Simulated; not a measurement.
# Amorphous Si: valence band and core levels, part 2 of 7

Aim: make a small model of amorphous Si and see how disorder spreads its core levels and valence spectrum.

DFT, PBE, plane-wave PAW, default files, scalar-relativistic.

So far: Starting point; Relaxation.

## (3) Dynamics at 2800 K

A short run with the thermostat set to 2800 K, starting from rest and too brief to equilibrate, lets the random network rearrange; the cutoff and mesh are cut down, since only a plausible structure is wanted.

input.yaml reads:

```yaml
crystal:
  lattice:
    - [9.030263927, 0.0, 0.0]
    - [0.0, 9.030263927, 0.0]
    - [0.0, 0.0, 9.030263927]
  atoms:
    - { symbol: Si, position: [0.1296807243, 0.3123121397, 0.8389689826] }
    - { symbol: Si, position: [0.5363470927, 0.1056301947, 0.4897380939] }
    - { symbol: Si, position: [0.5120758681, 0.2958606989, 0.6865447003] }
    - { symbol: Si, position: [0.1834333036, 0.3431909298, 0.5579718511] }
    - { symbol: Si, position: [0.3998526094, 0.6049275541, 0.8225422899] }
    - { symbol: Si, position: [0.7335292883, 0.2773276596, -0.1281857335] }
    - { symbol: Si, position: [0.971573686, 0.3106321221, 0.3296579907] }
    - { symbol: Si, position: [0.9067645468, 0.662644, 0.3432686055] }
    - { symbol: Si, position: [0.8829885799, -0.0071366356, 0.7329526846] }
    - { symbol: Si, position: [0.9134705025, 0.2796446429, 0.6270939771] }
    - { symbol: Si, position: [0.2217620017, 0.6200749414, 0.6096194289] }
    - { symbol: Si, position: [0.6735923314, 0.8877226267, 0.5402935588] }
    - { symbol: Si, position: [0.9068152033, 0.8967265719, 0.1646287139] }
    - { symbol: Si, position: [0.1842771057, 0.671484342, 0.3436005599] }
    - { symbol: Si, position: [0.3353022128, 0.5415622088, 0.1647807709] }
    - { symbol: Si, position: [0.6057671973, 0.8291883216, 0.2511865369] }
    - { symbol: Si, position: [0.5783584725, 0.6656935904, 1.0224579042] }
    - { symbol: Si, position: [0.4241889841, 0.0252889424, 0.235729181] }
    - { symbol: Si, position: [0.1838458929, 0.8940696335, 0.1917523496] }
    - { symbol: Si, position: [0.6855342801, 0.3375750241, 0.4819048348] }
    - { symbol: Si, position: [0.3871824766, 0.3412131171, 0.9272897235] }
    - { symbol: Si, position: [0.3850224048, 0.3022224212, 0.3441627804] }
    - { symbol: Si, position: [0.8388250174, 0.5697192802, 0.60945386] }
    - { symbol: Si, position: [1.001553357, 0.7275831731, 0.7446943796] }
    - { symbol: Si, position: [0.1967896917, 0.7131239073, 0.9887344884] }
    - { symbol: Si, position: [0.7592709514, 0.46647728, 0.2289474562] }
    - { symbol: Si, position: [0.8014240468, 0.5322157908, 0.9409995101] }
    - { symbol: Si, position: [0.5055452748, 0.6074952499, 0.3641060521] }
    - { symbol: Si, position: [0.9530347036, 0.1451391876, -0.0419110921] }
    - { symbol: Si, position: [-0.0714131623, 0.9362423118, 0.4714694461] }
    - { symbol: Si, position: [0.5757703852, 0.6455092977, 0.6223934424] }
    - { symbol: Si, position: [0.1791430448, 0.2620424616, 0.1536415829] }
    - { symbol: Si, position: [0.7974788048, 0.8153809417, 0.9312641046] }
    - { symbol: Si, position: [0.055282486, 0.4942764614, 1.0364152423] }
    - { symbol: Si, position: [0.7927197814, 0.1177624279, 0.2682166694] }
    - { symbol: Si, position: [0.572741209, 0.2572035684, 0.1337062246] }
kpoints:
  mp_grid: { grid: [1, 1, 1] }
scf:
  occupations: { method: fermi_dirac, width: 0.1 }
  n_extra_bands: 24
hamiltonian:
  xc: pbe
  pseudopotentials: { kind: paw }
output:
  forces: true
basis:
  ecutwfc: 320
md:
  timestep: 2.5
  n_steps: 150
  ensemble: nvt_langevin
  temperature: 2800
  seed: 1
```

Run with:

```
$ dft run input.yaml --threads 3 --pin off --max-ram 8192MiB --backend cpu --events-out ev --progress --plain --runs-dir out
```

Numbers of over 12 decimals in the logs are rounded to 6 here.

The program printed:

```text
Warning: md: disabling space-group detection — thermal motion breaks the input geometry's symmetry, so no spatial operation reduces the k-mesh or symmetrises the density; time reversal is kept, so that k and −k are solved as one point where they differ and the mesh holds both, and exact exchange and, on two spinor components, a DFT+U term hold to it where the run has them: on two components no moment then forms, and  [...]
[...]
Crystal: 36 atoms, lattice volume = 736.379 Å³
Basis set: ecut = 320 eV, 9627 PW (Γ), exchange–correlation on 108×108×108 points (8 copies of the dense FFT grid, shifted against one another)
Bands: 96, of which v1, the nominal top of the filled ones, is band 72 counted from 1 (71 counted from 0)
Symmetry: 1 space group operations
k-points: 1
[...]
SCF iter   1: F=—  HF=-22882.252161 eV  |F-HF|=—  |Δ(HF+E_count)|=         —  Δρ=7.00e-3  dr2=7.85e-1  ethr=1.77e-3  ⟨swp⟩=9.0  Hψ=546  notcnv=0
[...]
SCF iter  11: F=-22882.064886 eV  HF=-22882.064886 eV  |F-HF|=3.45e-9  |Δ(HF+E_count)|=   5.37e-8  Δρ=1.20e-6  dr2=1.76e-8  ethr=2.50e-11  ⟨swp⟩=5.0  Hψ=340  notcnv=0
SCF 1 converged in 11 iterations: F = -22882.064886 eV  dr2 = 1.76e-8
[...]
md step     0: t =     0.00 fs  T =     0.0 K  F+E_penalty+E_count = -22882.06488640 eV  E_kin = 0.000000 eV  (11 SCF iters)
[...]
SCF iter   8: F=-22882.065290 eV  HF=-22882.065290 eV  |F-HF|=1.23e-8  |Δ(HF+E_count)|=   1.63e-9  Δρ=6.65e-7  dr2=1.47e-8  ethr=2.50e-11  ⟨swp⟩=4.0  Hψ=295  notcnv=0
SCF 2 converged in 8 iterations: F = -22882.065290 eV  dr2 = 1.47e-8
md step     1: t =     2.50 fs  T =   134.6 K  F+E_penalty+E_count = -22882.06528990 eV  E_kin = 0.626450 eV  (8 SCF iters)
[...]
SCF iter   8: F=-22882.049861 eV  HF=-22882.049861 eV  |F-HF|=7.88e-9  |Δ(HF+E_count)|=   1.06e-8  Δρ=1.30e-6  dr2=2.08e-8  ethr=2.50e-11  ⟨swp⟩=3.0  Hψ=365  notcnv=0
SCF 3 converged in 8 iterations: F = -22882.049861 eV  dr2 = 2.08e-8
md step     2: t =     5.00 fs  T =   296.8 K  F+E_penalty+E_count = -22882.04986131 eV  E_kin = 1.381027 eV  (8 SCF iters)
[... from here on, the SCF cycles and remarks between the steps are left out ...]
md step     3: t =     7.50 fs  T =   382.6 K  F+E_penalty+E_count = -22882.00289314 eV  E_kin = 1.780495 eV  (9 SCF iters)
md step     4: t =    10.00 fs  T =   466.4 K  F+E_penalty+E_count = -22881.92539520 eV  E_kin = 2.170336 eV  (9 SCF iters)
md step     5: t =    12.50 fs  T =   693.2 K  F+E_penalty+E_count = -22881.79721422 eV  E_kin = 3.225908 eV  (8 SCF iters)
md step     6: t =    15.00 fs  T =   726.4 K  F+E_penalty+E_count = -22881.60372461 eV  E_kin = 3.380206 eV  (8 SCF iters)
md step     7: t =    17.50 fs  T =   770.2 K  F+E_penalty+E_count = -22881.36148094 eV  E_kin = 3.584228 eV  (8 SCF iters)
md step     8: t =    20.00 fs  T =   838.0 K  F+E_penalty+E_count = -22881.07306723 eV  E_kin = 3.899455 eV  (7 SCF iters)
md step     9: t =    22.50 fs  T =   836.4 K  F+E_penalty+E_count = -22880.72149261 eV  E_kin = 3.892257 eV  (8 SCF iters)
md step    10: t =    25.00 fs  T =   821.3 K  F+E_penalty+E_count = -22880.33948775 eV  E_kin = 3.822029 eV  (8 SCF iters)
md step    11: t =    27.50 fs  T =   795.7 K  F+E_penalty+E_count = -22879.96650861 eV  E_kin = 3.702806 eV  (8 SCF iters)
md step    12: t =    30.00 fs  T =   863.8 K  F+E_penalty+E_count = -22879.58452579 eV  E_kin = 4.019652 eV  (7 SCF iters)
md step    13: t =    32.50 fs  T =   845.8 K  F+E_penalty+E_count = -22879.22817948 eV  E_kin = 3.935786 eV  (7 SCF iters)
md step    14: t =    35.00 fs  T =   878.3 K  F+E_penalty+E_count = -22878.94720705 eV  E_kin = 4.087085 eV  (7 SCF iters)
md step    15: t =    37.50 fs  T =   969.0 K  F+E_penalty+E_count = -22878.72911646 eV  E_kin = 4.509318 eV  (7 SCF iters)
md step    16: t =    40.00 fs  T =  1003.4 K  F+E_penalty+E_count = -22878.58605387 eV  E_kin = 4.669026 eV  (7 SCF iters)
md step    17: t =    42.50 fs  T =  1204.8 K  F+E_penalty+E_count = -22878.55079895 eV  E_kin = 5.606316 eV  (8 SCF iters)
md step    18: t =    45.00 fs  T =  1230.1 K  F+E_penalty+E_count = -22878.56386971 eV  E_kin = 5.724069 eV  (7 SCF iters)
md step    19: t =    47.50 fs  T =  1334.0 K  F+E_penalty+E_count = -22878.57622241 eV  E_kin = 6.207385 eV  (7 SCF iters)
md step    20: t =    50.00 fs  T =  1239.0 K  F+E_penalty+E_count = -22878.55148879 eV  E_kin = 5.765498 eV  (9 SCF iters)
md step    21: t =    52.50 fs  T =  1275.6 K  F+E_penalty+E_count = -22878.50314311 eV  E_kin = 5.935873 eV  (7 SCF iters)
md step    22: t =    55.00 fs  T =  1359.6 K  F+E_penalty+E_count = -22878.44328511 eV  E_kin = 6.326877 eV  (7 SCF iters)
md step    23: t =    57.50 fs  T =  1159.7 K  F+E_penalty+E_count = -22878.33497451 eV  E_kin = 5.396679 eV  (7 SCF iters)
md step    24: t =    60.00 fs  T =  1262.4 K  F+E_penalty+E_count = -22878.19910833 eV  E_kin = 5.874256 eV  (7 SCF iters)
md step    25: t =    62.50 fs  T =  1423.9 K  F+E_penalty+E_count = -22878.06245721 eV  E_kin = 6.625754 eV  (7 SCF iters)
md step    26: t =    65.00 fs  T =  1594.8 K  F+E_penalty+E_count = -22877.94181500 eV  E_kin = 7.421350 eV  (7 SCF iters)
md step    27: t =    67.50 fs  T =  1530.4 K  F+E_penalty+E_count = -22877.79117323 eV  E_kin = 7.121523 eV  (7 SCF iters)
md step    28: t =    70.00 fs  T =  1655.7 K  F+E_penalty+E_count = -22877.59319572 eV  E_kin = 7.704752 eV  (7 SCF iters)
md step    29: t =    72.50 fs  T =  1726.7 K  F+E_penalty+E_count = -22877.35964299 eV  E_kin = 8.034909 eV  (7 SCF iters)
md step    30: t =    75.00 fs  T =  1719.9 K  F+E_penalty+E_count = -22877.11512859 eV  E_kin = 8.003194 eV  (9 SCF iters)
md step    31: t =    77.50 fs  T =  1688.7 K  F+E_penalty+E_count = -22876.85865093 eV  E_kin = 7.857981 eV  (7 SCF iters)
md step    32: t =    80.00 fs  T =  1635.7 K  F+E_penalty+E_count = -22876.55680968 eV  E_kin = 7.611554 eV  (7 SCF iters)
md step    33: t =    82.50 fs  T =  1835.1 K  F+E_penalty+E_count = -22876.24996646 eV  E_kin = 8.539277 eV  (7 SCF iters)
md step    34: t =    85.00 fs  T =  1815.9 K  F+E_penalty+E_count = -22875.90079778 eV  E_kin = 8.449829 eV  (7 SCF iters)
md step    35: t =    87.50 fs  T =  1625.4 K  F+E_penalty+E_count = -22875.47504552 eV  E_kin = 7.563344 eV  (8 SCF iters)
md step    36: t =    90.00 fs  T =  1571.1 K  F+E_penalty+E_count = -22875.01739077 eV  E_kin = 7.310795 eV  (7 SCF iters)
md step    37: t =    92.50 fs  T =  1544.9 K  F+E_penalty+E_count = -22874.57813083 eV  E_kin = 7.188853 eV  (8 SCF iters)
md step    38: t =    95.00 fs  T =  1717.7 K  F+E_penalty+E_count = -22874.18559647 eV  E_kin = 7.992915 eV  (8 SCF iters)
md step    39: t =    97.50 fs  T =  1683.5 K  F+E_penalty+E_count = -22873.80063717 eV  E_kin = 7.833848 eV  (7 SCF iters)
[...]
md step    60: t =   150.00 fs  T =  2019.5 K  F+E_penalty+E_count = -22872.07533673 eV  E_kin = 9.397624 eV  (8 SCF iters)
md step    61: t =   152.50 fs  T =  1757.5 K  F+E_penalty+E_count = -22872.13586717 eV  E_kin = 8.178213 eV  (7 SCF iters)
md step    62: t =   155.00 fs  T =  1911.8 K  F+E_penalty+E_count = -22872.30910605 eV  E_kin = 8.896419 eV  (7 SCF iters)
md step    63: t =   157.50 fs  T =  1928.2 K  F+E_penalty+E_count = -22872.47749155 eV  E_kin = 8.972484 eV  (7 SCF iters)
md step    64: t =   160.00 fs  T =  2143.5 K  F+E_penalty+E_count = -22872.56270558 eV  E_kin = 9.974366 eV  (7 SCF iters)
md step    65: t =   162.50 fs  T =  2190.7 K  F+E_penalty+E_count = -22872.47722729 eV  E_kin = 10.194211 eV  (7 SCF iters)
md step    66: t =   165.00 fs  T =  2198.8 K  F+E_penalty+E_count = -22872.22013191 eV  E_kin = 10.231885 eV  (7 SCF iters)
md step    67: t =   167.50 fs  T =  2101.5 K  F+E_penalty+E_count = -22871.83209180 eV  E_kin = 9.779247 eV  (7 SCF iters)
md step    68: t =   170.00 fs  T =  1890.5 K  F+E_penalty+E_count = -22871.39352739 eV  E_kin = 8.796967 eV  (7 SCF iters)
md step    69: t =   172.50 fs  T =  2004.1 K  F+E_penalty+E_count = -22871.02960637 eV  E_kin = 9.325710 eV  (7 SCF iters)
md step    70: t =   175.00 fs  T =  2163.7 K  F+E_penalty+E_count = -22870.87055230 eV  E_kin = 10.068587 eV  (9 SCF iters)
SCF iter   1: F=—  HF=-22870.944650 eV  |F-HF|=—  |Δ(HF+E_count)|=         —  Δρ=3.97e-4  dr2=1.92e-3  ethr=2.22e-5  ⟨swp⟩=4.0  Hψ=222  notcnv=0
[...]
SCF iter   7: F=-22870.944765 eV  HF=-22870.944765 eV  |F-HF|=4.05e-9  |Δ(HF+E_count)|=   9.59e-9  Δρ=7.21e-7  dr2=8.92e-9  ethr=2.50e-11  ⟨swp⟩=5.0  Hψ=324  notcnv=0
SCF 72 converged in 7 iterations: F = -22870.944765 eV  dr2 = 8.92e-9
[...]
md step    71: t =   177.50 fs  T =  2174.5 K  F+E_penalty+E_count = -22870.94476503 eV  E_kin = 10.118554 eV  (7 SCF iters)
SCF iter   1: F=—  HF=-22871.158927 eV  |F-HF|=—  |Δ(HF+E_count)|=         —  Δρ=3.75e-4  dr2=1.58e-3  ethr=1.33e-5  ⟨swp⟩=6.0  Hψ=277  notcnv=0
[...]
SCF iter   7: F=-22871.159159 eV  HF=-22871.159159 eV  |F-HF|=4.48e-9  |Δ(HF+E_count)|=   2.63e-9  Δρ=6.29e-7  dr2=7.55e-9  ethr=2.50e-11  ⟨swp⟩=4.0  Hψ=314  notcnv=0
SCF 73 converged in 7 iterations: F = -22871.159159 eV  dr2 = 7.55e-9
[...]
```

Run time: 3.4 min. Hardware: 3 threads of Intel Xeon at 2.80GHz (Skylake/Cascade Lake), shared host; peak memory 0.53 GiB; 8.2 min of CPU time.

Rows from the run:

| time (fs) | T (K) | potential (meV/atom) |
| --- | --- | --- |
| 0.0 | 0 | 0.0 |
| 25.0 | 821 | 47.9 |
| 50.0 | 1239 | 97.6 |
| 75.0 | 1720 | 137.5 |
| 100.0 | 1592 | 239.1 |
| 125.0 | 2194 | 221.3 |
| 150.0 | 2020 | 277.5 |
| 175.0 | 2164 | 311.0 |
| 200.0 | 2411 | 284.8 |
| 225.0 | 2223 | 341.2 |
| 250.0 | 2154 | 364.5 |
| 275.0 | 2862 | 295.5 |
| 300.0 | 2534 | 367.0 |
| 325.0 | 3059 | 342.9 |
| 350.0 | 2543 | 376.0 |
| 375.0 | 2929 | 360.3 |

Mean square displacement at the end: Si 3.0 Å².

Positions (Å) and forces (eV/Å) at 375.0 fs:

```xyz
36
Lattice="9.030 0.000 0.000 0.000 9.030 0.000 0.000 0.000 9.030" Properties=species:S:1:pos:R:3:forces:R:3 pbc="T T T"
Si   -0.037    3.235    8.603    4.625   -2.985   -1.117
Si    4.507    0.757    6.367   -0.081    1.364    0.481
Si    4.832    3.392    5.992   -0.721   -0.288    0.041
Si    1.545    2.711    6.849    0.352    0.512   -0.295
Si    2.754    5.010    7.077    2.301   -2.478    0.136
Si    6.973    2.617   -2.175    0.526    0.588   -0.164
Si    9.890    1.502    3.323    1.192   -0.432   -1.102
Si    7.329    5.009    2.190    2.923   -0.115    0.055
Si    6.378    0.227    7.758   -1.369    0.095   -0.688
Si    7.806    2.393    3.077    0.313    1.145   -0.422
Si    1.783    6.175    5.498   -1.393    2.221   -1.320
Si    3.763    7.696    5.824    0.819   -1.336   -0.475
Si    8.817    6.759    2.475   -0.291    0.636    0.544
Si    2.207    7.433    3.304   -1.074   -0.705    0.041
Si    1.480    4.105    2.460   -0.387    0.174   -0.139
Si    5.372    5.327    3.029   -3.355    1.029    1.066
Si    4.977    6.794    9.543    1.705    1.095   -0.055
Si    5.121   -0.815    3.232   -0.451   -0.639    0.334
Si    3.294    8.551    1.597    0.506    1.039   -0.849
Si    5.612    1.915    3.264   -1.208   -0.424   -0.101
Si    3.298    1.400    8.453    0.214    0.507    0.635
Si    3.323    2.296    2.902   -0.799   -0.075   -0.054
Si    7.390    5.772    4.567    0.182    0.181    0.395
Si    8.539    7.092    6.483   -0.211    1.060    0.007
Si    3.188    5.739   10.475   -0.763   -0.725    1.529
Si    7.195    3.868    0.309   -4.815   -0.489    0.240
Si    8.689    3.571    5.254   -0.789    0.159    0.539
Si    3.115    4.661    4.247    1.316   -0.678   -0.708
Si    8.468   -0.258   -0.590    0.396   -1.531   -0.090
Si   -1.844    8.477    4.412    0.804   -0.223   -0.124
Si    4.913    6.019    7.191    1.124    0.463   -0.564
Si    0.807    1.048    0.706    1.121    1.201    0.629
Si    7.893    5.195    7.561   -1.085    0.502   -0.751
Si    1.346    5.377    8.725   -1.882    0.287    1.960
Si    7.020   -0.619    1.374    0.349   -0.618    0.393
Si    4.908    2.848    0.911   -0.093   -0.519   -0.005
```

From the last frames. Pair distribution g(r), Si–Si against r; read off at these points:

r (Å), pair distribution g(r), Si–Si and a bar:
```
     0.04       0.00 
     0.26       0.00 
     0.41       0.00 
     0.64       0.00 
     0.86       0.00 
     1.09       0.00 
     1.24       0.00 
     1.46       0.00 
     1.69       0.00 
     1.91       0.00 
     2.06       0.25 ###
     2.29       0.92 ###########
     2.51       1.96 #######################
     2.66       2.55 ##############################
     2.89       0.76 #########
     3.11       0.78 #########
     3.34       0.69 ########
     3.49       1.21 ##############
     3.56       1.51 ##################
     3.71       1.25 ###############
     3.94       1.35 ################
     4.09       0.85 ##########
     4.31       0.78 #########
     4.54       0.94 ###########
     4.76       0.84 ##########
     4.91       1.14 #############
     5.14       0.82 ##########
     5.36       0.88 ##########
     5.59       0.95 ###########
     5.74       1.05 ############
     5.89       1.40 ################
     5.96       1.21 ##############
```

Beyond half the shortest lattice vector, 4.5 Å, g(r) counts periodic images.

Numbers from this step:

```yaml
free_energy: -22869.0942 eV
energy_at_zero_smearing: -22868.8456 eV
smearing_term_ts: 0.4972 eV
fermi_energy: 5.958 eV
gap_by_band_count: 0.1029 eV
```

(Continued in part 3 of 7.)

[Logs are printed without paths, hosts, clocks, repeated set-up lines and the standing remarks that a program may print on its own settings, such as how far it seeks lower states.]

[Hosts, paths, dates, database ids (printed as entryN), source tags and the programs' standing remarks are cut or masked in the printed files.]

[Maps of the electrostatic potential energy from the program leave out the sawtooth potential of an applied field or a dipole correction, so their vacuum need not be flat; work functions include it.]
